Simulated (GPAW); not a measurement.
# linear Fe chain, spacing 2.458 A: which magnetic order is lowest

Aim: find out whether linear Fe chain, spacing 2.458 A carries moments, and which collinear order costs least.

Program: GPAW 26.7.0. Level of theory: LDA; plane waves with GPAW's PAW setups, scalar-relativistic. Results are calculated unless marked as measured.

Most raw output is cut from this account.

### 1. Set-up

The cell holds 1 atom: 1 Fe. Its edges and angles: a = 12.000 Å, b = 12.000 Å, c = 2.458 Å, α = 90.0°, β = 90.0°, γ = 90.0°. model lattice. Vacuum lies along a and b. The structure's axis is c.

Structure file:

```cif
data_structure
_symmetry_space_group_name_H-M 'P 1'
_symmetry_Int_Tables_number 1
_cell_length_a 12.0000
_cell_length_b 12.0000
_cell_length_c 2.4580
_cell_angle_alpha 90.000
_cell_angle_beta 90.000
_cell_angle_gamma 90.000
_cell_volume 353.95
loop_
_atom_site_label
_atom_site_type_symbol
_atom_site_fract_x
_atom_site_fract_y
_atom_site_fract_z
_atom_site_occupancy
Fe1 Fe 0.50000 0.50000 0.00000 1
```

### 2. Order 1, typed as ferro +

Parallel moments need no larger cell; this start tests for a ferromagnetic state only.

The input, order1.py:

```python
import json
import numpy as np
from ase import Atoms
from ase.parallel import paropen, parprint
from gpaw import GPAW

atoms = Atoms(['Fe'],
    cell=[[12.0, 0.0, 0.0],
         [0.0, 12.0, 0.0],
         [0.0, 0.0, 2.458]],
    scaled_positions=[[0.5, 0.5, 0.0]],
    pbc=True,
    magmoms=[2.8])
atoms.calc = GPAW(mode={'name': 'pw', 'ecut': 550},
    xc='LDA',
    kpts={'size': (1, 1, 12), 'gamma': True},
    occupations={'name': 'fermi-dirac', 'width': 0.1},
    convergence={'density': 1e-05, 'energy': 1e-05},
    maxiter=200,
    txt='order1.txt')
e = atoms.get_potential_energy(force_consistent=True)
res = {'free_energy': e, 'energy_sigma0': atoms.get_potential_energy(), 'fermi_energy': atoms.calc.get_fermi_level()}
res['moments'] = atoms.get_magnetic_moments().tolist()
res['total'] = atoms.get_magnetic_moment()
parprint('site moments (muB):', np.round(res['moments'], 3))
parprint(f"total moment: {res['total']:.3f} muB")
parprint(f'free energy: {e:.6f} eV')
atoms.calc.write('order1.gpw')
with paropen('results.json', 'w') as f:
    json.dump(res, f)
```

Launch:

```console
> OMP_NUM_THREADS=1 python3 order1.py > order1.log
```

Elapsed: 13 s, on 1 MPI rank of AMD EPYC 9R45, shared host; peak memory 0.32 GiB.

This step gave:

* magnetization: 3.493 μB
* final state: ferromagnetic
* largest moment: 3.088 μB

After 19 cycles the largest moment stands at 3.09 μB.

### 3. Order 2, typed as antiferro q=(0,0,1/2) +-

Another pattern of signs weighs the neighbour shells otherwise.

This order needs a doubled cell of 2 atoms. Its mesh is chosen so that both cells sample the same points.

order2.py is the script of step 2 with these lines changed:

```diff
@@ -6,12 +6,13 @@
 
-atoms = Atoms(['Fe'],
+atoms = Atoms(['Fe', 'Fe'],
     cell=[[12.0, 0.0, 0.0],
          [0.0, 12.0, 0.0],
-         [0.0, 0.0, 2.458]],
-    scaled_positions=[[0.5, 0.5, 0.0]],
+         [0.0, 0.0, 4.916]],
+    scaled_positions=[[0.5, 0.5, 0.0],
+         [0.5, 0.5, 0.5]],
     pbc=True,
-    magmoms=[2.8])
+    magmoms=[2.8, -2.8])
 atoms.calc = GPAW(mode={'name': 'pw', 'ecut': 550},
     xc='LDA',
-    kpts={'size': (1, 1, 12), 'gamma': True},
+    kpts={'size': (1, 1, 6), 'gamma': True},
     occupations={'name': 'fermi-dirac', 'width': 0.1},
@@ -19,3 +20,3 @@
     maxiter=200,
-    txt='order1.txt')
+    txt='order2.txt')
 e = atoms.get_potential_energy(force_consistent=True)
@@ -27,3 +28,3 @@
 parprint(f'free energy: {e:.6f} eV')
-atoms.calc.write('order1.gpw')
+atoms.calc.write('order2.gpw')
 with paropen('results.json', 'w') as f:
```

Launch:

```console
> OMP_NUM_THREADS=1 python3 order2.py > order2.log
```

Elapsed: 35 s, on 1 MPI rank; peak memory 0.49 GiB.

Numbers from this step:

* magnetization: 0 μB
* final state: antiferromagnetic
* largest moment: 2.872 μB

It lies 339 meV a seeded atom over the first start, and its largest moment is 2.87 μB against 3.09 μB.

### 4. Order 3, typed as no spin polarisation

This run holds no moments, which gives a state to set the others against.

The input, nospin.py:

```python
import json
import numpy as np
from ase import Atoms
from ase.parallel import paropen, parprint
from gpaw import GPAW

atoms = Atoms(['Fe'],
    cell=[[12.0, 0.0, 0.0],
         [0.0, 12.0, 0.0],
         [0.0, 0.0, 2.458]],
    scaled_positions=[[0.5, 0.5, 0.0]],
    pbc=True)
atoms.calc = GPAW(mode={'name': 'pw', 'ecut': 550},
    xc='LDA',
    kpts={'size': (1, 1, 12), 'gamma': True},
    occupations={'name': 'fermi-dirac', 'width': 0.1},
    convergence={'density': 1e-05, 'energy': 1e-05},
    maxiter=200,
    txt='nospin.txt')
e = atoms.get_potential_energy(force_consistent=True)
res = {'free_energy': e, 'energy_sigma0': atoms.get_potential_energy(), 'fermi_energy': atoms.calc.get_fermi_level()}
parprint(f'free energy: {e:.6f} eV')
atoms.calc.write('nospin.gpw')
with paropen('results.json', 'w') as f:
    json.dump(res, f)
```

Launch:

```console
> OMP_NUM_THREADS=1 python3 nospin.py > nospin.log
```

Elapsed: 7.6 s, on 1 MPI rank; peak memory 0.24 GiB.

Read from the output:

* final state: non-magnetic (no spin polarisation)

It lies 1303 meV a seeded atom over the first start.

### 5. Ranking

These are free energies at a smearing of 0.1 eV, so its entropy term is in the differences. They are divided by the number of seeded atoms, so that cells of unlike size compare. Wavevectors q in the names are fractions of the reciprocal vectors of the first run's cell.

Orders:

```tsv
start	final state	typed order kept	energy over the lowest (meV a seeded atom)	largest site moment (μB)	net moment (μB a primitive cell)	mesh matched	CPU time (s)
ferro +	ferromagnetic	yes	0	3.088	3.493	yes	13.09
antiferro q=(0,0,1/2) +-	antiferromagnetic	yes	338.8	2.872	0	yes	35.08
no spin polarisation	non-magnetic	-	1303	0	0	yes	7.5
```

### 6. What came out

```json
{
  "lowest state found": "ferromagnetic (typed ferro +)",
  "largest site moment": "3.09 μB",
  "next state": "antiferromagnetic, 339 meV a seeded atom higher",
  "energy gained by spin polarisation": "1303 meV a seeded atom"
}
```

What this shows: The lowest state found is ferromagnetic, reached from the start ferro +, with moments up to 3.09 μB. The next state costs 339 meV a seeded atom. Only 3 starts are shown; other collinear patterns, canted and longer-period orders are not.

[Logs and program files are shortened in this print: banners, set-up blocks, solver, clock and traceback lines can be left out without a mark of their own.]

[Logs are printed without paths, hosts, clocks, repeated set-up lines and the standing remarks that a program may print on its own settings, such as how far it seeks lower states.]

[Hosts, paths, dates, database ids (printed as entryN), source tags and the programs' standing remarks are cut or masked in the printed files.]

[Where a cell is said to come from a database of computed structures, the database is the Materials Project.]
